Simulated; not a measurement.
**One crystal, many levels of theory: ZrSe2 (1T monolayer)**

Aim: the gap of ZrSe2 (1T monolayer) at several levels of theory on one structure, with the time that each takes.

Method: density functionals, hybrids and G0W0, plane waves, PAW.

In doubt: masses and optical values from hybrid runs of this build are listed as unsure (step 6), which bears on the screening that GW takes from such a start.

### Step 1. The starting structure

The cell holds 3 atoms: 1 Zr and 2 Se. Cell: a = 3.764 Å, b = 3.764 Å, c = 29.600 Å, α = 90.0°, β = 90.0°, γ = 120.0°. Vacuum lies along c.

The structure was relaxed with PBE-D3(BJ). The runs that relaxed it are not among those shown. The Coulomb interaction is cut off across the vacuum.

### Step 2. PBE on the 6×6×1 mesh

Levels along a band path, at the cheap level, show where the edges lie and whether the meshes to come will hold them.

This step: DFT, PBE, plane waves, PAW; PAW set soft_1.

input.yaml

```yaml
crystal:
  lattice:
    - [3.7636577086, 0.0, 0.0]
    - [-1.8818288543, 3.2594231868, 0.0]
    - [0.0, 0.0, 29.6]
  atoms:
    - { symbol: Zr, position: [0.0, 0.0, 0.5] }
    - { symbol: Se, position: [0.3333333333, 0.6666666667, 0.5536515702] }
    - { symbol: Se, position: [0.6666666667, 0.3333333333, 0.4463484298] }
  periodic: [true, true, false]
kpoints:
  mp_grid: { grid: [6, 6, 1] }
  band_path:
    path:
      - [0, 0, 0]
      - [0.5, 0, 0]
      - [0.3333333333333, 0.3333333333333, 0]
      - [0, 0, 0]
    npoints: 10
hamiltonian:
  xc: pbe
  pseudopotentials: { kind: paw, paw: { folder: soft_1 } }
scf:
  occupations: { method: fermi_dirac, width: 0.02 }
  n_extra_bands: 5
output:
  eigenvalues: true
  write_density: true
  write_potential: true
  elf: true
  volumetric_format: npy
```

The run is started by

```
$ dft run input.yaml --threads 8 --pin off --max-ram 17510MiB --backend cpu --events-out ev --progress --plain --runs-dir out
```

Numbers of over 12 decimals in the logs are rounded to 6 here.

Output:

```text
scf.n_extra_bands = 5 over 22 filled bands (N_el = 44.0): the run solves 27 bands
Engine: dft, aarch64-unknown-linux-gnu
Pseudopotentials: kind: paw
Pseudopotential: Zr, paw, valence charge 12, recommended cutoff 420 eV (normal), soft_1/Zr.paw
Pseudopotential: Se, paw, valence charge 16, recommended cutoff 420 eV (normal), soft_1/Se.paw
Functional definition: PBE
  parameter kappa = 0.804
  parameter beta = 0.066725
  exchange = pbe_x(kappa = kappa, mu = beta*pi^2/3)
  correlation = pbe_c(beta = beta)
Crystal: 3 atoms, lattice volume = 363.114 Å³
Basis set: ecut = 420 eV, 7131 PW (Γ)
Bands: 27, of which v1, the nominal top of the filled ones, is band 22 counted from 1 (21 counted from 0)
Symmetry: 12 space group operations
Space group: P-3m1 (ITA 164), of the structure as read, at distance tolerance 7.1e-5 Å
k-points: 7 of 36
Non-local potential: Zr, projectors of the file, l = 0: 3, l = 1: 2, l = 2: 2, l = 3: 1
Non-local potential: Se, projectors of the file, l = 0: 2, l = 1: 2, l = 2: 3, l = 3: 1
PAW form: soft (Blöchl's): semilocal exchange-correlation on the pseudo side does not see the compensation charge
PAW one-centre angular grid: Zr, 590 points (default); XC on 64 Gauss nodes
PAW one-centre angular grid: Se, 590 points (default); XC on 64 Gauss nodes
Initial density: superposition of atomic densities (neutral atoms: chi_scale 0, normalization atom)
Initial wavefunctions: pseudopotential atomic-orbital guess
Functional: x = pbe(κ = 0.804, μ = 0.219515), c = pbe(β = 0.066725)
SCF iter   1: F=—  HF=-15126.574140 eV  |F-HF|=—  |Δ(HF+E_count)|=         —  Δρ=1.76e-2  dr2=1.74e0  ethr=3.10e-3  ⟨swp⟩=13.7  Hψ=1173  notcnv=0
preconditioner: auto → Resta (q_TF=auto, 1.919 Å⁻¹)  ε∞=1.9  [insulator: Δε(μ)=1.007 eV  Ē_g=8.370 eV  σ=0.020 eV  W_gap=1.00  n_scr=18 (ndim 8)  ℏωp=7.8 eV  f_vac=0.761  D(μ)=0.00/eV (n_scr^D=0)  ε∞_Penn≈1.9  vacuum switching on, ρ_ref=5.1e-3 e/Å³]
SCF iter   2: F=—  HF=-15126.124669 eV  |F-HF|=—  |Δ(HF+E_count)|=   4.49e-1  Δρ=7.49e-3  dr2=3.18e-1  ethr=3.10e-3  ⟨swp⟩=4.0  Hψ=434  notcnv=0  defer=6
SCF iter   3: F=—  HF=-15126.099529 eV  |F-HF|=—  |Δ(HF+E_count)|=   2.51e-2  Δρ=4.74e-3  dr2=1.54e-1  ethr=7.23e-4  ⟨swp⟩=3.6  Hψ=346  notcnv=0  defer=6
SCF iter   4: F=—  HF=-15126.078624 eV  |F-HF|=—  |Δ(HF+E_count)|=   2.09e-2  Δρ=1.82e-3  dr2=9.45e-3  ethr=3.50e-4  ⟨swp⟩=3.4  Hψ=346  notcnv=0  defer=6
SCF iter   5: F=—  HF=-15126.079278 eV  |F-HF|=—  |Δ(HF+E_count)|=   6.54e-4  Δρ=2.92e-4  dr2=4.63e-4  ethr=2.15e-5  ⟨swp⟩=3.6  Hψ=355  notcnv=0  defer=5
SCF iter   6: F=—  HF=-15126.079337 eV  |F-HF|=—  |Δ(HF+E_count)|=   5.83e-5  Δρ=1.21e-4  dr2=2.92e-5  ethr=1.05e-6  ⟨swp⟩=3.1  Hψ=389  notcnv=0  defer=5
SCF iter   7: F=—  HF=-15126.079336 eV  |F-HF|=—  |Δ(HF+E_count)|=   4.86e-7  Δρ=2.54e-5  dr2=1.66e-6  ethr=6.64e-8  ⟨swp⟩=3.1  Hψ=315  notcnv=0  defer=5
SCF iter   8: F=—  HF=-15126.079336 eV  |F-HF|=—  |Δ(HF+E_count)|=   1.56e-7  Δρ=7.09e-6  dr2=1.17e-7  ethr=3.78e-9  ⟨swp⟩=3.1  Hψ=321  notcnv=0  defer=5
SCF iter   9: F=-15126.079336 eV  HF=-15126.079336 eV  |F-HF|=6.21e-9  |Δ(HF+E_count)|=   9.43e-9  Δρ=8.31e-7  dr2=4.65e-9  ethr=2.27e-10  ⟨swp⟩=11.3  Hψ=715  notcnv=0
SCF 1 converged in 9 iterations: F = -15126.079336 eV  dr2 = 4.65e-9
[...]
NSCF: frozen V_eff on 31 k-points
WARN: The output density's exchange-correlation potential varies sharply where the density is thin. Do not read a vacuum level from v_tot or v_xc, or from such a field of the output density. On a cell that repeats whose density bears no net charge and no dipole along the vacuum's axis use v_es (v_loc + v_h of the components); under efield.dipole_correction with no amplitude use v_es + v_field, which holds any externa [...]
SCF converged after 9 iterations
Free energy (F): -15126.079336 eV
Harris-Foulkes:  -15126.079336 eV  (|F-HF|=6.21e-9)
Internal energy: -15126.079333 eV  (E = F + TS)
E sigma→0 (E₀):  -15126.079335 eV
Entropy (-TS):   -0.000003 eV (-0.001 meV/atom)
Fermi energy:    -5.342320 eV
--- Per-component energies (eV) ---
  E_band       = -1522.487326
  E_kinetic    = 537.204580
  E_local      = -88078.475421  (includes V_loc(G=0)·N_el)
  E_nonlocal   = -636.261801
  E_hartree    = 43744.622342
  E_xc         = -325.814853
  E_vxc        = -364.609964  (∫ρ·V_xc dr)
  E_paw        = -7223.280308  (= ΣΔE_a)
  E_vpaw       = -469.583091  (= ΣTr[D̂ρ^β])
  E_aug_tail   = -0.000783  (compensation charges beyond the density's cutoff)
  E_ewald      = 36855.926911
  E_smearing   = -0.000003  (= −TS)
  E_closure    = -0.000000  (closes the sum)
  Σ components = -15126.079336   (vs F -15126.079336, Δ=0.00e0)
--- Band table (eV; the first three rows and the last of 7) ---
  k-point 0: bands = [... 18 lower, -8.0573, -6.7532, -5.5383, -5.5383, -4.4470, -4.4470, -3.9018, -1.0521, ... 1 higher]
  k-point 1: bands = [... 18 lower, -7.9445, -7.1724, -6.3167, -6.2182, -4.5027, -3.6889, -3.4027, -1.9485, ... 1 higher]
  k-point 2: bands = [... 18 lower, -8.2987, -7.9174, -6.7568, -6.6176, -4.9536, -3.1006, -2.8459, -1.2781, ... 1 higher]
  k-point 6: bands = [... 18 lower, -9.0228, -7.7191, -7.7191, -7.5742, -3.6659, -3.1293, -3.1293, -1.1247, ... 1 higher]
```

Wall time 1.8 s (8 threads of Arm Neoverse V1, shared host); peak memory 0.72 GiB; 12 s of CPU time.

Reading the cycles: dr2 is the Hartree energy of the density residual (eV), the measure of convergence; HF is the Harris–Foulkes estimate of the energy, which meets the free energy F at convergence.

This step gave:

```yaml
filled_bands: 22
gap: 0.4000 eV
valence_top_at: Γ
conduction_bottom_at: M
least_direct_gap: 1.091 eV
cell_height: 29.60 Å
thickness_between_outer_atoms: 3.176 Å
ionisation_potential_top_face: 5.538 eV
electron_affinity_top_face: 5.138 eV
```

The gap is indirect, with the least direct gap 0.69 eV higher.

### Step 3. PBE+SOC on the 6×6×1 mesh

The many-body steps leave out spin-orbit coupling, so its effect is taken from a two-component run, with twice the bands.

This step: DFT, PBE with spin-orbit coupling, plane waves, PAW; PAW set soft_1.

input.yaml, the sections that differ from step 2:

```yaml
kpoints:
  mp_grid: { grid: [6, 6, 1] }
  band_path:
    path: [[0.0, 0.0, 0.0], [0.5, 0.0, 0.0], [0.3333333333, 0.3333333333, 0.0]]
    npoints: 1
hamiltonian:
  xc: pbe
  pseudopotentials: { kind: paw_fr, paw: { folder: soft_1 } }
scf:
  occupations: { method: fermi_dirac, width: 0.02 }
  n_extra_bands: 10
magnetization:
  noncollinear: true
  spin_orbit: true
# crystal, output: as in step 2
```

Output:

```text
[...]
non-collinear run that drives no moment, with spin-orbit: no starting moment large enough to seed its density (crystal.atoms[].spin), no starting occupations that ask for one, no magnetisation constraint and no magnetic field, so the semilocal B_xc is pinned to zero
Crystal: 3 atoms, lattice volume = 363.114 Å³
Basis set: ecut = 420 eV, 7131 PW (Γ)
Bands: 54, of which v1, the nominal top of the filled ones, is band 44 counted from 1 (43 counted from 0)
Symmetry: 12 space group operations + 12 with time reversal
[...]
k-points: 7 of 36
Projection manifold: j_resolved (fully-relativistic pseudo-atomic orbitals)
[...]
SCF iter   1: F=—  HF=-15127.766475 eV  |F-HF|=—  |Δ(HF+E_count)|=         —  Δρ=1.76e-2  dr2=1.74e0  dr2_m=0.00e0 (ungated)  ethr=3.10e-3  |M|=0.00e0 ∫|m|=0.00e0 μB  |m|>n=0.0e0 m-floor=0.0e0 τ_xc=0.0e0  β_m=0.30  ⟨swp⟩=14.4  Hψ=1174  notcnv=0
[...]
SCF converged after 9 iterations
Magnetization: |M| = 0.0000 μB,  M = (+0.0000, +0.0000, +0.0000) μB
Absolute magnetization: 0.0000 μB (∫|m|)
  site 0: m = (+0.0000, +0.0000, +0.0000) μB, |m| = 0.0000 μB  (R = 1.11 Å)
  site 1: m = (+0.0000, +0.0000, +0.0000) μB, |m| = 0.0000 μB  (R = 1.11 Å)
  site 2: m = (+0.0000, +0.0000, +0.0000) μB, |m| = 0.0000 μB  (R = 1.11 Å)
Free energy (F): -15127.264614 eV
[...]
Internal energy: -15127.264554 eV  (E = F + TS)
E sigma→0 (E₀):  -15127.264584 eV
Entropy (-TS):   -0.000060 eV (-0.020 meV/atom)
Fermi energy:    -5.266886 eV
[...]
--- Band table (eV; the first three rows and the last of 7) ---
  k-point 0: bands = [... 40 lower, -5.6653, -5.6653, -5.3782, -5.3782, -4.4483, -4.4483, -4.4400, -4.4400, ... 6 higher]
  k-point 1: bands = [... 40 lower, -6.3714, -6.3714, -6.1402, -6.1402, -4.4986, -4.4986, -3.6879, -3.6879, ... 6 higher]
  k-point 2: bands = [... 40 lower, -6.8218, -6.8218, -6.5475, -6.5475, -4.9487, -4.9487, -3.1008, -3.1008, ... 6 higher]
  k-point 6: bands = [... 40 lower, -7.7123, -7.7123, -7.5426, -7.5426, -3.6629, -3.6629, -3.1710, -3.1710, ... 6 higher]
```

The job ended after 7.9 s (8 threads; peak memory 1.8 GiB; 58 s of CPU time).

This step gave:

```yaml
gap: 0.2447 eV
valence_top_at: Γ
conduction_bottom_at: M
least_direct_gap: 0.9299 eV
cell_height: 29.60 Å
thickness_between_outer_atoms: 3.176 Å
ionisation_potential_top_face: 5.378 eV
electron_affinity_top_face: 5.134 eV
```

The gap stands −0.16 eV against PBE.

### Step 4. HSE06 on the 6×6×1 mesh

The screened hybrid is the usual rung above semilocal functionals: a quarter of exact exchange, cut off beyond a few ångström.

This step: DFT, HSE06, plane waves, PAW; PAW set soft_1.

input.yaml, the sections that differ from step 3:

```yaml
hamiltonian:
  xc: hse06
  pseudopotentials: { kind: paw, paw: { folder: soft_1 } }
scf:
  occupations: { method: fixed }
  n_extra_bands: 5
output:
  eigenvalues: true
# crystal, kpoints: as in step 3
# magnetization: removed
```

Output:

```text
[...]
davidson cushion auto → on  (no smearing: the cushion is to keep the highest requested band from converging to the state above it; pin scf.eigensolver.cushion to override)
Crystal: 3 atoms, lattice volume = 363.114 Å³
Basis set: ecut = 420 eV, 7131 PW (Γ)
Bands: 27, of which v1, the nominal top of the filled ones, is band 22 counted from 1 (21 counted from 0)
[... 1 set-up line as in the run before ...]
[...]
k-points: 7 of 36
[...]
k-point 0: bands = [... 18 lower, -8.9050, -7.3972, -6.0881, -6.0881, -4.2327, -4.2327, -3.6000, -0.7970, ... 1 higher]
  k-point 1: bands = [... 18 lower, -8.7888, -7.8349, -6.9449, -6.7849, -4.3083, -3.4261, -3.0841, -1.7042, ... 1 higher]
  k-point 2: bands = [... 18 lower, -9.1367, -8.7583, -7.4417, -7.2890, -4.8122, -2.7206, -2.4429, -0.9725, ... 1 higher]
  k-point 6: bands = [... 18 lower, -9.9730, -8.5187, -8.5187, -8.4013, -3.3368, -2.7660, -2.7660, -0.8156, ... 1 higher]
  the weakly bound empty levels are not read free of the cell's end (exact_exchange)
[key lines of the parts left out:]
Free energy (F): -15131.694962 eV
Fermi energy:    -6.088108 eV
```

It took 40 s on 8 threads; peak memory 5.2 GiB.

Numbers from this step:

| Quantity | Value |
| --- | --- |
| gap | 1.063 eV |
| valence top at | Γ |
| conduction bottom at | M |
| least direct gap | 1.855 eV |
| ionisation potential (top face) | 6.088 eV |
| electron affinity (top face) | 5.025 eV |

The gap stands +0.66 eV against PBE.

### Step 5. G0W0@PBE, 6×6×1 mesh, 535 empty bands, screening to 75 eV, PAW set soft_1 files

G0W0 replaces the xc potential by the self-energy, built once from these orbitals. Only a window of levels is corrected, while the sums run over the empty bands that the input names. This step takes PAW set soft_1 files.

This step: G0W0 on PBE, plane waves, PAW; PAW set soft_1.

input.yaml, as its differences from that of step 4:

```diff
@@ -12,7 +12,4 @@
   mp_grid: { grid: [6, 6, 1] }
-  band_path:
-    path: [[0.0, 0.0, 0.0], [0.5, 0.0, 0.0], [0.3333333333, 0.3333333333, 0.0]]
-    npoints: 1
 hamiltonian:
-  xc: hse06
+  xc: pbe
   pseudopotentials: { kind: paw, paw: { folder: soft_1 } }
@@ -20,4 +17,8 @@
   occupations: { method: fixed }
-  n_extra_bands: 5
-output:
-  eigenvalues: true
+  convergence: { dr2_threshold: 1.0e-10 }
+gw:
+  n_empty_bands: 535
+  ecut_chi: 75.0
+  qp_bands: [v2, c2]
+  qp_kpoints: band_edges
+  screening: { model: contour_deformation }
```

Output:

```text
[...]
Crystal: 3 atoms, lattice volume = 363.114 Å³
Basis set: ecut = 420 eV, 7131 PW (Γ)
Bands: 27, of which v1, the nominal top of the filled ones, is band 22 counted from 1 (21 counted from 0)
[... 1 set-up line as in the run before ...]
[...]
k-points: 7 of 36
[...]
1    24     -3.6889   -11.1091    -4.8402   -16.4785  0.6600    -3.1346    -3.1596  root
[...]
5    21     -7.6340   -17.0164     2.1860   -14.4367  0.6520    -8.0396    -8.0277  root
     5    22     -7.0652   -17.1498     2.2218   -14.4921  0.6606    -7.5183    -7.5010  root
     5    23     -4.2848   -10.4125    -4.4357   -15.3226  0.6707    -3.7918    -3.8104  root
     5    24     -3.1895   -10.5236    -5.3752   -16.4600  0.6481    -2.6033    -2.6284  root
[key lines of the parts left out:]
SCF converged after 10 iterations
Free energy (F): -15126.079336 eV
Fermi energy:    -5.538258 eV
```

The job ended after 2.3 min (8 threads; peak memory 5.5 GiB; 18 min of CPU time).

This step gave:

```yaml
bands_summed: 557
plane_waves_in_the_screening_matrix: 551
g0w0_gap_on_the_mesh: 1.203 eV
k_of_the_valence_top: 0, 0, 0
k_of_the_conduction_bottom: 0, -0.5, 0
starting_gap_on_the_mesh: 0.4000 eV
least_direct_g0w0_gap_on_the_computed_points: 2.008 eV
```

The gap on the mesh goes from 0.40 eV to 1.20 eV, a correction of +0.80 eV. Between the two edge states, bare exchange in place of the xc potential would open the gap by 6.25 eV, and correlation takes back 5.45 eV.

### Step 6. G0W0@HSE06, 6×6×1 mesh, 248 empty bands, screening to 45 eV, PAW set soft_1 files

One-shot GW remembers its start. Another functional's orbitals and levels show by how much. Bands and cutoff are not those of the step before, so part of the change comes from them.

This step: G0W0 on HSE06, plane waves, PAW; PAW set soft_1.

input.yaml, as its differences from that of step 5:

```diff
@@ -13,3 +13,3 @@
 hamiltonian:
-  xc: pbe
+  xc: hse06
   pseudopotentials: { kind: paw, paw: { folder: soft_1 } }
@@ -17,6 +17,5 @@
   occupations: { method: fixed }
-  convergence: { dr2_threshold: 1.0e-10 }
 gw:
-  n_empty_bands: 535
-  ecut_chi: 75.0
+  n_empty_bands: 248
+  ecut_chi: 45
   qp_bands: [v2, c2]
```

Output:

```text
[...]
Crystal: 3 atoms, lattice volume = 363.114 Å³
Basis set: ecut = 420 eV, 7131 PW (Γ)
Bands: 27, of which v1, the nominal top of the filled ones, is band 22 counted from 1 (21 counted from 0)
[... 1 set-up line as in the run before ...]
[...]
k-points: 7 of 36
[...]
SCF iter   7: F=-15126.081346 eV  HF=-15126.081349 eV  |F-HF|=3.44e-6  |Δ(HF+E_count)|=   1.84e-5  Δρ=3.58e-5  dr2=5.56e-6  ethr=1.63e-7  ⟨swp⟩=4.0  Hψ=558  notcnv=0
[...]
1    23     -4.3083    -9.8537    -4.0762   -14.5181  0.7397    -3.7068    -3.7199  root
     1    24     -3.4261   -10.5573    -4.3858   -15.5465  0.7244    -2.8067    -2.8227  root
[...]
5    21     -8.4074   -17.0783     2.0956   -15.0323  0.7173    -8.3578    -8.3578  root
     5    22     -7.8018   -17.1933     2.1093   -15.1096  0.7296    -7.7762    -7.7762  root
     5    23     -4.0923    -9.9082    -3.9721   -14.4505  0.7368    -3.5087    -3.5221  root
     5    24     -2.8383   -10.1192    -4.7115   -15.4026  0.7146    -2.2530    -2.2664  root
[key lines of the parts left out:]
Free energy (F): -15131.694962 eV
Fermi energy:    -6.088109 eV
```

Elapsed: 3 min, on 8 threads; peak memory 8.9 GiB.

Numbers from this step:

- bands summed: 270
- plane waves in the screening matrix: 237
- G0W0 gap on the mesh: 1.527 eV
- k of the valence top: 0, 0, 0
- k of the conduction bottom: 0, -0.5, 0
- starting gap on the mesh: 1.063 eV
- least direct G0W0 gap on the computed points: 2.365 eV

Against the run with 6×6×1 mesh, 535 empty bands, screening to 75 eV, PAW set soft_1 files on PBE, the gap moves by +0.32 eV, while the start moved by +0.66 eV.

### Step 7. All levels together

Times are wall times on 8 threads of Arm Neoverse V1, shared host, good to a factor of about two. G0W0 rows are gaps on the mesh, lowered by the amount that the mesh misses the start's edges, a rough step that assumes the same correction there, and left as they are where G0W0 moved an edge. Each GW time includes its own self-consistent start, and the row with a band path holds that path's cost.

| level | mesh | empty bands, cutoff | gap (eV) | least direct gap (eV) | time |
| --- | --- | --- | --- | --- | --- |
| PBE | 6×6×1 | - | 0.40 | 1.09 | 1.8 s |
| PBE+SOC | 6×6×1 | - | 0.24 | 0.93 | 7.9 s |
| HSE06 | 6×6×1 | - | 1.06 | 1.86 | 40 s |
| G0W0@PBE | 6×6×1 | 535, 75 eV | 1.20 | - | 2.3 min |
| G0W0@HSE06 | 6×6×1 | 248, 45 eV | 1.53 | - | 3 min |

### Step 8. Results

```json
{
 "PBE": "0.40 eV",
 "PBE+SOC": "0.24 eV",
 "HSE06": "1.06 eV",
 "G0W0@PBE": "1.20 eV (557 bands)",
 "G0W0@HSE06": "1.53 eV (270 bands)",
 "how G0W0 is read": "gap on the mesh, lowered by the amount that the mesh misses the start's edges, a rough step that assumes the same correction there",
 "known limits": "not at the basis limit; coarse mesh for a sheet; no spin-orbit coupling"
}
```

**Reading.** The lowest rung within 0.25 eV of G0W0@PBE is HSE06 (1.06 eV), though that yardstick moves with the start of G0W0. Of the functionals, HSE06 lies nearest G0W0@PBE (−0.14 eV), at 0.28 times its time. The G0W0 values span 0.32 eV over their starting points, which themselves span 0.66 eV; the highest and lowest are at different counts of bands, so the spread is not like for like. Spin-orbit coupling changes the PBE gap by −0.16 eV; only rows marked SOC hold it. The G0W0 rows differ in bands and cutoff, so their differences hold a basis part of either sign. Bands and cutoff are finite, so the gap is not at the basis limit. The miss can reach some tenths of an eV and take either sign; the mesh is an error of its own. The mesh in the plane is coarse for a sheet; gap and any exciton binding can still move on denser ones.

[Paths, hosts, dates, memory and timing lines, banners, echoed tables and standing remarks are left out of the program output.]

[Logs are printed without paths, hosts, clocks, repeated set-up lines and the standing remarks that a program may print on its own settings, such as how far it seeks lower states.]

[Runs of the session that timed out or met a known fault of the program may be left out.]

[Cells called generated may have been cut or substituted from an entry of the Crystallography Open Database or the Materials Project.]

[Hosts, paths, dates, database ids (printed as entryN), source tags and the programs' standing remarks are cut or masked in the printed files.]
